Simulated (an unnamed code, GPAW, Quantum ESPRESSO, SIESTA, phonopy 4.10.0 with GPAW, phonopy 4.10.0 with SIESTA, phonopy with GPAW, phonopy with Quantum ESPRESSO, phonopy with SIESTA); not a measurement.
# KMgI3 (Pm-3m): frozen phonons in the unit cell, part 2 of 3

Wanted: relaxed cell and Γ modes of KMgI3 (Pm-3m), from more than one program.

Quantum ESPRESSO 7.5; DFT LDA, plane waves, GBRV ultrasoft pseudopotentials (first level; the others are named where they enter).

So far, highest optical zone-centre mode (no LO-TO term) (cm⁻¹): step 5 (from forces to phonons, Quantum ESPRESSO LDA (own cell)) 193.

The structure was built from a prototype and need not be the compound's stable phase.

## (7) Forces on displaced atoms, GPAW LDA (own cell)

Level of this step: DFT LDA, scalar-relativistic, plane waves, GPAW PAW setups (GPAW).

The input, forces.py:

```python
import os
import numpy as np
from ase.io import read, write
from gpaw import GPAW, PW, FermiDirac
from glob import glob
from ase.parallel import parprint, world

def calculator(label):
    return GPAW(mode=PW(650), xc='LDA', kpts={'size': (4, 4, 4), 'gamma': True}, occupations=FermiDirac(0.01),
                convergence={'forces': 1e-4, 'density': 1e-7}, maxiter=200, txt=label + '.txt')

forces = []
for name in sorted(glob('POSCAR-*')):
    atoms = read(name, format='vasp')
    atoms.calc = calculator(name.replace('POSCAR', 'disp'))
    forces.append(atoms.get_forces())
    parprint(name, 'energy', round(atoms.get_potential_energy(), 6), 'eV  largest force', round(float(abs(forces[-1]).max()), 5), 'eV/A', flush=True)
if world.rank == 0:
    np.save('forces.npy', np.array(forces))
```

The input, POSCAR:

```
K  Mg I 
 1.0000000000000000
     5.6613760000000006    0.0000000000000000    0.0000000000000000
     0.0000000000000000    5.6613760000000006    0.0000000000000000
     0.0000000000000000    0.0000000000000000    5.6613760000000006
 K   Mg  I  
   1   1   3
Direct
  0.0000000000000000  0.0000000000000000  0.0000000000000000
  0.5000000000000000  0.5000000000000000  0.5000000000000000
  0.5000000000000000  0.5000000000000000  0.0000000000000000
  0.5000000000000000  0.0000000000000000  0.5000000000000000
  0.0000000000000000  0.5000000000000000  0.5000000000000000
```

The input, displace.py:

```python
import phonopy
from phonopy.interface.calculator import read_crystal_structure, write_supercells_with_displacements

cell, info = read_crystal_structure('POSCAR', interface_mode='vasp')
ph = phonopy.Phonopy(cell, supercell_matrix=[1, 1, 1], primitive_matrix='P')
ph.generate_displacements(distance=0.02)
write_supercells_with_displacements('vasp', ph.supercell, ph.supercells_with_displacements)
ph.save('phonopy_disp.yaml')
print(len(ph.supercells_with_displacements), 'displaced supercells of', len(ph.supercell), 'atoms')
```

Command:

```bash
> python displace.py
> mpirun -n 4 gpaw python forces.py
```

What it wrote:

```text
POSCAR-001 energy -14.956055 eV  largest force 0.00231 eV/A
POSCAR-002 energy -14.95556 eV  largest force 0.06249 eV/A
POSCAR-003 energy -14.955477 eV  largest force 0.07365 eV/A
```

Numbers from this step:

| Item | Value |
| --- | --- |
| net force left over, by displaced cell | 0, 0, 0 eV/Å |

The largest force components lie between 0.0023 and 0.074 eV/Å; forces this small want a tight SCF. The forces are taken at 650 eV, well under the cutoff of the relaxation, so they carry a larger basis error.

## (8) From forces to phonons, GPAW LDA (own cell)

The input, phonons.py:

```python
import numpy as np
import phonopy

ph = phonopy.load('phonopy_disp.yaml', produce_fc=False, is_nac=False)
f = np.load('forces.npy')
ph.forces = f - f.mean(axis=1, keepdims=True)
ph.produce_force_constants()
ph.symmetrize_force_constants()
ph.run_qpoints([[0, 0, 0]])
print('THz', np.round(ph.qpoints.frequencies[0], 3))
ph.set_irreps([0, 0, 0], degeneracy_tolerance=0.05)
ph.show_irreps()
```

Command:

```bash
> python phonons.py
```

What it wrote:

```text
THz [-0.954 -0.954 -0.954 -0.     0.     0.     0.573  0.573  0.573  1.515
  1.515  1.515  5.714  5.714  5.714]

-------------------------------
  Irreducible representations
-------------------------------
q-point: [0. 0. 0.]
Point group: m-3m
Point group at q-point: m-3m

Original rotation matrices:

     1         2         3         4         5         6
 --------  --------  --------  --------  --------  --------
  1  0  0  -1  0  0   0 -1  0   0  1  0  -1  0  0   1  0  0
  0  1  0   0 -1  0   1  0  0  -1  0  0   0 -1  0   0  1  0
  0  0  1   0  0 -1   0  0  1   0  0 -1   0  0  1   0  0 -1

     7         8         9        10        11        12
 --------  --------  --------  --------  --------  --------
  0  1  0   0 -1  0   1  0  0  -1  0  0   0 -1  0   0  1  0
 -1  0  0   1  0  0   0 -1  0   0  1  0  -1  0  0   1  0  0
  0  0  1   0  0 -1   0  0 -1   0  0  1   0  0 -1   0  0  1

    13        14        15        16        17        18
 --------  --------  --------  --------  --------  --------
 -1  0  0   1  0  0   0  1  0   0 -1  0   0  0  1   0  0 -1
  0  1  0   0 -1  0   1  0  0  -1  0  0   1  0  0  -1  0  0
  0  0 -1   0  0  1   0  0 -1   0  0  1   0  1  0   0 -1  0

    19        20        21        22        23        24
 --------  --------  --------  --------  --------  --------
  0  0  1   0  0 -1   0  0  1   0  0 -1   0  0  1   0  0 -1
  0 -1  0   0  1  0  -1  0  0   1  0  0   0  1  0   0 -1  0
  1  0  0  -1  0  0   0 -1  0   0  1  0  -1  0  0   1  0  0

    25        26        27        28        29        30
 --------  --------  --------  --------  --------  --------
  0  0 -1   0  0  1   0  0 -1   0  0  1   0  0 -1   0  0  1
  1  0  0  -1  0  0   0 -1  0   0  1  0  -1  0  0   1  0  0
  0 -1  0   0  1  0  -1  0  0   1  0  0   0  1  0   0 -1  0

    31        32        33        34        35        36
 --------  --------  --------  --------  --------  --------
  0  0 -1   0  0  1   0  1  0   0 -1  0   1  0  0  -1  0  0
[...]
37        38        39        40        41        42
 --------  --------  --------  --------  --------  --------
[...]
43        44        45        46        47        48
 --------  --------  --------  --------  --------  --------
[...]
Transformation matrix:

 1.000  0.000  0.000
 0.000  1.000  0.000
 0.000  0.000  1.000

Rotation matrices after transformation matrix:

     E         i        C4        S4       C4^2       sgh
 --------  --------  --------  --------  --------  --------
[...]
C4        S4       C4^2       sgh       C2        sgd
 --------  --------  --------  --------  --------  --------
[...]
C4^2       sgh       C2        sgd       C3        S6
 --------  --------  --------  --------  --------  --------
[...]
C2        sgd       C3        S6        C4        S4
 --------  --------  --------  --------  --------  --------
[...]
C3        S6        C2        sgd       C3        S6
 --------  --------  --------  --------  --------  --------
[...]
C4        S4        C3        S6        C4        S4
 --------  --------  --------  --------  --------  --------
[...]
0  1  0   0 -1  0   0  0  1   0  0 -1   0  0  1   0  0 -1
  1  0  0  -1  0  0   1  0  0  -1  0  0   0 -1  0   0  1  0

    C3        S6        C2        sgd       C3        S6
 --------  --------  --------  --------  --------  --------
  0 -1  0   0  1  0  -1  0  0   1  0  0   0 -1  0   0  1  0
  0  0  1   0  0 -1   0  0  1   0  0 -1   0  0 -1   0  0  1
 -1  0  0   1  0  0   0  1  0   0 -1  0   1  0  0  -1  0  0

    C2        sgd       C3        S6        C4        S4
 --------  --------  --------  --------  --------  --------
 -1  0  0   1  0  0   0  1  0   0 -1  0   1  0  0  -1  0  0
  0  0 -1   0  0  1   0  0 -1   0  0  1   0  0 -1   0  0  1
  0 -1  0   0  1  0  -1  0  0   1  0  0   0  1  0   0 -1  0

Character table:

  1 (  -0.954): T1u
    ( 3,   0.0) ( 3, 180.0) ( 1,   0.0) ( 1, 180.0) ( 1, 180.0) ( 1,   0.0)
    ( 1,   0.0) ( 1, 180.0) ( 1, 180.0) ( 1,   0.0) ( 1, 180.0) ( 1,   0.0)
    ( 1, 180.0) ( 1,   0.0) ( 1, 180.0) ( 1,   0.0) ( 0,   0.0) ( 0,   0.0)
    ( 1, 180.0) ( 1,   0.0) ( 0,   0.0) ( 0,   0.0) ( 1,   0.0) ( 1, 180.0)
    ( 0,   0.0) ( 0,   0.0) ( 1, 180.0) ( 1,   0.0) ( 0,   0.0) ( 0,   0.0)
    ( 1,   0.0) ( 1, 180.0) ( 0,   0.0) ( 0,   0.0) ( 1,   0.0) ( 1, 180.0)
    ( 0,   0.0) ( 0,   0.0) ( 1, 180.0) ( 1,   0.0) ( 0,   0.0) ( 0,   0.0)
    ( 1, 180.0) ( 1,   0.0) ( 0,   0.0) ( 0,   0.0) ( 1,   0.0) ( 1, 180.0)

  4 (  -0.000): T1u
    ( 3,   0.0) ( 3, 180.0) ( 1,   0.0) ( 1, 180.0) ( 1, 180.0) ( 1,   0.0)
    ( 1,   0.0) ( 1, 180.0) ( 1, 180.0) ( 1,   0.0) ( 1, 180.0) ( 1,   0.0)
    ( 1, 180.0) ( 1,   0.0) ( 1, 180.0) ( 1,   0.0) ( 0,   0.0) ( 0,   0.0)
    ( 1, 180.0) ( 1,   0.0) ( 0,   0.0) ( 0,   0.0) ( 1,   0.0) ( 1, 180.0)
    ( 0,   0.0) ( 0,   0.0) ( 1, 180.0) ( 1,   0.0) ( 0,   0.0) ( 0,   0.0)
    ( 1,   0.0) ( 1, 180.0) ( 0,   0.0) ( 0,   0.0) ( 1,   0.0) ( 1, 180.0)
    ( 0,   0.0) ( 0,   0.0) ( 1, 180.0) ( 1,   0.0) ( 0,   0.0) ( 0,   0.0)
    ( 1, 180.0) ( 1,   0.0) ( 0,   0.0) ( 0,   0.0) ( 1,   0.0) ( 1, 180.0)

  7 (   0.573): T2u
[...]
10 (   1.515): T1u
[...]
13 (   5.714): T1u
    ( 3,   0.0) ( 3, 180.0) ( 1,   0.0) ( 1, 180.0) ( 1, 180.0) ( 1,   0.0)
    ( 1,   0.0) ( 1, 180.0) ( 1, 180.0) ( 1,   0.0) ( 1, 180.0) ( 1,   0.0)
    ( 1, 180.0) ( 1,   0.0) ( 1, 180.0) ( 1,   0.0) ( 0,   0.0) ( 0,   0.0)
    ( 1, 180.0) ( 1,   0.0) ( 0,   0.0) ( 0,   0.0) ( 1,   0.0) ( 1, 180.0)
    ( 0,   0.0) ( 0,   0.0) ( 1, 180.0) ( 1,   0.0) ( 0,   0.0) ( 0,   0.0)
    ( 1,   0.0) ( 1, 180.0) ( 0,   0.0) ( 0,   0.0) ( 1,   0.0) ( 1, 180.0)
    ( 0,   0.0) ( 0,   0.0) ( 1, 180.0) ( 1,   0.0) ( 0,   0.0) ( 0,   0.0)
    ( 1, 180.0) ( 1,   0.0) ( 0,   0.0) ( 0,   0.0) ( 1,   0.0) ( 1, 180.0)
```

Worked out from the results:

| Quantity | Value |
| --- | --- |
| highest optical zone-centre mode (no LO-TO term) | 190.6 cm⁻¹ |
| lowest optical zone-centre mode | -31.81 cm⁻¹ |

No LO-TO term; unit eigenvectors of the mass-weighted matrix. Modes at Γ, with each element's share of the kinetic energy (negative means imaginary):

```tsv
mode	frequency (cm⁻¹)	symmetry	K %	Mg %	I %
1	-31.8	T1u	88	0	12
2	-31.8	T1u	88	0	12
3	-31.8	T1u	88	0	12
4	0.0	T1u	9	5	86
5	0.0	T1u	9	5	86
6	0.0	T1u	9	5	86
7	19.1	T2u	0	0	100
8	19.1	T2u	0	0	100
9	19.1	T2u	0	0	100
10	50.5	T1u	3	23	73
11	50.5	T1u	3	23	73
12	50.5	T1u	3	23	73
13	190.6	T1u	0	71	29
14	190.6	T1u	0	71	29
15	190.6	T1u	0	71	29
```

The highest optical mode goes from 193.3 cm⁻¹ in the first level to 190.6 cm⁻¹, in a cell 0.3 % larger, which alone would push it that way.

## (9) Side by side: Quantum ESPRESSO LDA GBRV ultrasoft 45 (own cell) and GPAW LDA 650 (own cell)

Modes are matched by rank at each shared wavevector, so modes of unlike symmetry can be paired where their order differs.

Numbers from this step:

| Quantity | Value |
| --- | --- |
| root-mean-square difference | 1.67 cm⁻¹ |
| largest difference | 2.72 cm⁻¹ |

Mode numbers are those of the first run; the acoustic modes at Γ are left out. Frequencies side by side, by row:

```tsv
q (reciprocal lattice)	mode	Quantum ESPRESSO LDA GBRV ultrasoft 45 (own cell) (cm⁻¹)	GPAW LDA 650 (own cell) (cm⁻¹)
0 0 0	1	-30.1	-31.81
0 0 0	2	-30.1	-31.81
0 0 0	3	-30.1	-31.81
0 0 0	7	19.72	19.12
0 0 0	8	19.72	19.12
0 0 0	9	19.72	19.12
0 0 0	10	51.17	50.53
0 0 0	11	51.17	50.53
0 0 0	12	51.17	50.53
0 0 0	13	193.3	190.6
0 0 0	14	193.3	190.6
0 0 0	15	193.3	190.6
```

The largest difference on the solved modes is 2.7 cm⁻¹, 1.4 % of the first level's highest frequency.

## (10) Relaxing the cell, SIESTA LDA SZP

A level has its own equilibrium cell, which is sought here; levels that aren't relaxed below take the first one's cell. Strictly confined atomic orbitals (SZP) keep the basis small; forces then carry an error of the basis and a ripple from the real-space grid.

This step: DFT LDA, numerical atomic orbitals (SZP), PseudoDojo norm-conserving pseudopotentials converted to PSML (SIESTA 5.4.2).

The input, relax.py:

```python
import os
import numpy as np
from ase.io import read, write
from ase.units import Rydberg
from ase.calculators.siesta import Siesta
from ase.calculators.siesta.parameters import Species
from ase.constraints import FixSymmetry
from ase.optimize import BFGS
from ase.filters import FrechetCellFilter

def calculator(label):
    return Siesta(label='siesta', directory=label, command='mpirun -n 4 siesta < PREFIX.fdf > PREFIX.out', xc='PW92', basis_set='SZP',
                  energy_shift=0.002 * Rydberg, mesh_cutoff=800 * Rydberg, spin='non-polarized', pseudo_path=os.path.abspath('pseudo'), symlink_pseudos=True,
                  species=[Species(symbol=e, basis_set='SZP', pseudopotential=e + '.psml') for e in ['K', 'Mg', 'I']],
                  fdf_arguments={'kgrid.MonkhorstPack': ['4 0 0 0.0', '0 4 0 0.0', '0 0 4 0.0'], 'SCF.DM.Tolerance': 1e-6, 'MaxSCFIterations': 200, 'SCF.MustConverge': True,
                                 'ElectronicTemperature': '0.01 eV', 'SCF.Mixer.Weight': 0.2, 'SCF.Mixer.History': 8, 'Diag.ParallelOverK': True,
                                 'Grid.CellSampling': ['0.5 0.5 0.0', '0.5 0.0 0.5', '0.0 0.5 0.5']})

atoms = read('POSCAR')
atoms.set_constraint(FixSymmetry(atoms, symprec=1e-3))
atoms.calc = calculator('relax')
opt = BFGS(FrechetCellFilter(atoms), trajectory='relax.traj')
if not opt.run(fmax=0.002, steps=80):
    raise RuntimeError('relaxation not converged')
print('cell', atoms.cell.cellpar().round(4), 'volume per atom', round(atoms.get_volume() / len(atoms), 4))
```

The input, POSCAR:

```
K  Mg I 
 1.0000000000000000
     5.6549896999999998    0.0000000000000000    0.0000000000000000
     0.0000000000000000    5.6549896999999998    0.0000000000000000
     0.0000000000000000    0.0000000000000000    5.6549896999999998
 K   Mg  I  
   1   1   3
Direct
  0.0000000000000000  0.0000000000000000  0.0000000000000000
  0.5000000000000000  0.5000000000000000  0.5000000000000000
  0.5000000000000000  0.5000000000000000  0.0000000000000000
  0.5000000000000000  0.0000000000000000  0.5000000000000000
  0.0000000000000000  0.5000000000000000  0.5000000000000000
```

Command:

```bash
> python relax.py
```

What it wrote:

```text
[clock times left out]
Step          Energy          fmax
BFGS:    0    -3493.227412        0.403985
BFGS:    1    -3493.234205        0.382327
BFGS:    2    -3493.295480        0.030571
BFGS:    3    -3493.295897        0.002781
BFGS:    4    -3493.295894        0.000011
cell [ 5.7893  5.7893  5.7893 90.     90.     90.    ] volume per atom 38.8074
```

Step by step:

```tsv
step	energy less that of the first step (eV)	volume (Å³)
1	0.0000	180.84
2	-0.0068	181.47
3	-0.0681	192.91
4	-0.0685	193.93
5	-0.0685	194.04
```

```tsv
conventional cell, symmetrised	before	after	change
a (Å)	5.655	5.789	+2.4 %
b (Å)	5.655	5.789	+2.4 %
c (Å)	5.655	5.789	+2.4 %
volume (Å³/atom)	36.17	38.81	+7.3 %
```

Final coordinates:

```
CELL_PARAMETERS angstrom
5.78933 0.00000 0.00000
0.00000 5.78933 0.00000
0.00000 0.00000 5.78933
ATOMIC_POSITIONS crystal
K 0.00000 0.00000 0.00000
Mg 0.50000 0.50000 0.50000
I 0.50000 0.50000 0.00000
I 0.50000 0.00000 0.50000
I 0.00000 0.50000 0.50000
```

Numbers from this step:

- volume per atom: 38.81 Å³

Its volume is 7.3 % above that of the first level, more than one functional should allow: the basis or the potentials of one of the two are at fault.

## (11) Displaced cells, SIESTA LDA SZP (own cell)

The input, forces.py:

```python
import os
import numpy as np
from ase.io import read, write
from ase.units import Rydberg
from ase.calculators.siesta import Siesta
from ase.calculators.siesta.parameters import Species
from glob import glob

def calculator(label):
    return Siesta(label='siesta', directory=label, command='mpirun -n 4 siesta < PREFIX.fdf > PREFIX.out', xc='PW92', basis_set='SZP',
                  energy_shift=0.002 * Rydberg, mesh_cutoff=800 * Rydberg, spin='non-polarized', pseudo_path=os.path.abspath('pseudo'), symlink_pseudos=True,
                  species=[Species(symbol=e, basis_set='SZP', pseudopotential=e + '.psml') for e in ['K', 'Mg', 'I']],
                  fdf_arguments={'kgrid.MonkhorstPack': ['4 0 0 0.0', '0 4 0 0.0', '0 0 4 0.0'], 'SCF.DM.Tolerance': 1e-6, 'MaxSCFIterations': 200, 'SCF.MustConverge': True,
                                 'ElectronicTemperature': '0.01 eV', 'SCF.Mixer.Weight': 0.2, 'SCF.Mixer.History': 8, 'Diag.ParallelOverK': True,
                                 'Grid.CellSampling': ['0.5 0.5 0.0', '0.5 0.0 0.5', '0.0 0.5 0.5']})

forces = []
for name in sorted(glob('POSCAR-*')):
    atoms = read(name, format='vasp')
    atoms.calc = calculator(name.replace('POSCAR', 'disp'))
    forces.append(atoms.get_forces())
    print(name, 'energy', round(atoms.get_potential_energy(), 6), 'eV  largest force', round(float(abs(forces[-1]).max()), 5), 'eV/A', flush=True)
np.save('forces.npy', np.array(forces))
```

The input, POSCAR:

```
K  Mg I 
 1.0000000000000000
     5.7893268999999998    0.0000000000000000    0.0000000000000000
     0.0000000000000000    5.7893268999999998    0.0000000000000000
     0.0000000000000000    0.0000000000000000    5.7893268999999998
 K   Mg  I  
   1   1   3
Direct
  0.0000000000000000  0.0000000000000000  0.0000000000000000
  0.5000000000000000  0.5000000000000000  0.5000000000000000
  0.5000000000000000  0.5000000000000000  0.0000000000000000
  0.5000000000000000  0.0000000000000000  0.5000000000000000
  0.0000000000000000  0.5000000000000000  0.5000000000000000
```

displace.py is that of step 7.

Command:

```bash
> python displace.py
> python forces.py
```

What it wrote:

```text
POSCAR-001 energy -3493.295911 eV  largest force 0.00214 eV/A
POSCAR-002 energy -3493.295538 eV  largest force 0.05894 eV/A
POSCAR-003 energy -3493.295425 eV  largest force 0.06669 eV/A
```

Worked out from the results:

```
net force left over, by displaced cell : 0, 2.00e-5, 0 eV/Å
```

The largest force components lie between 0.0021 and 0.067 eV/Å; forces this small want a tight SCF.

## (12) Force constants by phonopy, SIESTA LDA SZP (own cell)

phonons.py is that of step 8.

Command:

```bash
> python phonons.py
```

What it wrote:

```text
THz [-1.12  -1.12  -1.12  -0.568 -0.568 -0.568 -0.    -0.     0.     0.228
  0.228  0.228  5.275  5.275  5.275]

-------------------------------
  Irreducible representations
-------------------------------
q-point: [0. 0. 0.]
Point group: m-3m
Point group at q-point: m-3m

Original rotation matrices:

     1         2         3         4         5         6
 --------  --------  --------  --------  --------  --------
  1  0  0  -1  0  0   0 -1  0   0  1  0  -1  0  0   1  0  0
  0  1  0   0 -1  0   1  0  0  -1  0  0   0 -1  0   0  1  0
  0  0  1   0  0 -1   0  0  1   0  0 -1   0  0  1   0  0 -1

     7         8         9        10        11        12
 --------  --------  --------  --------  --------  --------
[...]
13        14        15        16        17        18
 --------  --------  --------  --------  --------  --------
[...]
37        38        39        40        41        42
[...]
43        44        45        46        47        48
[...]
Transformation matrix:

 1.000  0.000  0.000
 0.000  1.000  0.000
[...]
C2        sgd       C3        S6        C4        S4
[...]
C3        S6        C2        sgd       C3        S6
[...]
C4        S4        C3        S6        C4        S4
[...]
C3        S6        C2        sgd       C3        S6
 --------  --------  --------  --------  --------  --------
[...]
C2        sgd       C3        S6        C4        S4
 --------  --------  --------  --------  --------  --------
[...]
0  0 -1   0  0  1   0  0 -1   0  0  1   0  0 -1   0  0  1
  0 -1  0   0  1  0  -1  0  0   1  0  0   0  1  0   0 -1  0

Character table:

  1 (  -1.120): T1u
    ( 3,   0.0) ( 3, 180.0) ( 1,   0.0) ( 1, 180.0) ( 1, 180.0) ( 1,   0.0)
    ( 1,   0.0) ( 1, 180.0) ( 1, 180.0) ( 1,   0.0) ( 1, 180.0) ( 1,   0.0)
    ( 1, 180.0) ( 1,   0.0) ( 1, 180.0) ( 1,   0.0) ( 0,   0.0) ( 0,   0.0)
[...]
4 (  -0.568): T2u
[...]
7 (  -0.000): T1u
[...]
10 (   0.228): T1u
[...]
13 (   5.275): T1u
[...]
( 0,   0.0) ( 0,   0.0) ( 1, 180.0) ( 1,   0.0) ( 0,   0.0) ( 0,   0.0)
    ( 1, 180.0) ( 1,   0.0) ( 0,   0.0) ( 0,   0.0) ( 1,   0.0) ( 1, 180.0)
```

Numbers from this step:

```yaml
highest_optical_zone_centre_mode_no_lo_to_term: 176.0 cm⁻¹
lowest_optical_zone_centre_mode: -37.37 cm⁻¹
```

No LO-TO term; unit eigenvectors of the mass-weighted matrix. The modes at Γ (shares of kinetic energy by element, %) (negative means imaginary):

```tsv
mode	frequency (cm⁻¹)	symmetry	K %	Mg %	I %
1	-37.4	T1u	45	11	44
2	-37.4	T1u	45	11	44
3	-37.4	T1u	45	11	44
4	-19.0	T2u	0	0	100
5	-19.0	T2u	0	0	100
6	-19.0	T2u	0	0	100
7	0.0	T1u	9	5	86
8	0.0	T1u	9	5	86
9	0.0	T1u	9	5	86
10	7.6	T1u	46	19	35
11	7.6	T1u	46	19	35
12	7.6	T1u	46	19	35
13	176.0	T1u	0	65	35
14	176.0	T1u	0	65	35
15	176.0	T1u	0	65	35
```

The highest optical mode goes from 193 cm⁻¹ in the first level to 176 cm⁻¹, in a cell 7.3 % larger, which alone would push it that way.

## (13) Side by side: Quantum ESPRESSO LDA GBRV ultrasoft 45 (own cell) and SIESTA LDA SZP (own cell)

Worked out from the results:

- root-mean-square difference: 30.61 cm⁻¹
- largest difference: 43.55 cm⁻¹

Optical modes, paired by symmetry label. Frequencies side by side, by row:

```tsv
q (reciprocal lattice)	mode	Quantum ESPRESSO LDA GBRV ultrasoft 45 (own cell) (cm⁻¹)	SIESTA LDA SZP (own cell) (cm⁻¹)
0 0 0	1	-30.1	-37.37
0 0 0	2	-30.1	-37.37
0 0 0	3	-30.1	-37.37
0 0 0	7	19.72	-18.96
0 0 0	8	19.72	-18.96
0 0 0	9	19.72	-18.96
0 0 0	10	51.17	7.62
0 0 0	11	51.17	7.62
0 0 0	12	51.17	7.62
0 0 0	13	193.3	176
0 0 0	14	193.3	176
0 0 0	15	193.3	176
```

The largest difference on the solved modes is 43.5 cm⁻¹, 23 % of the first level's highest frequency, on a mode that goes from 51 to 8 cm⁻¹.

(Continued in part 3 of 3.)

[Host names and launcher messages were left out of these logs when they were recorded.]

[Logs are printed without paths, hosts, clocks, repeated set-up lines and the standing remarks that a program may print on its own settings, such as how far it seeks lower states.]

[Hosts, paths, dates, database ids (printed as entryN), source tags and the programs' standing remarks are cut or masked in the printed files.]
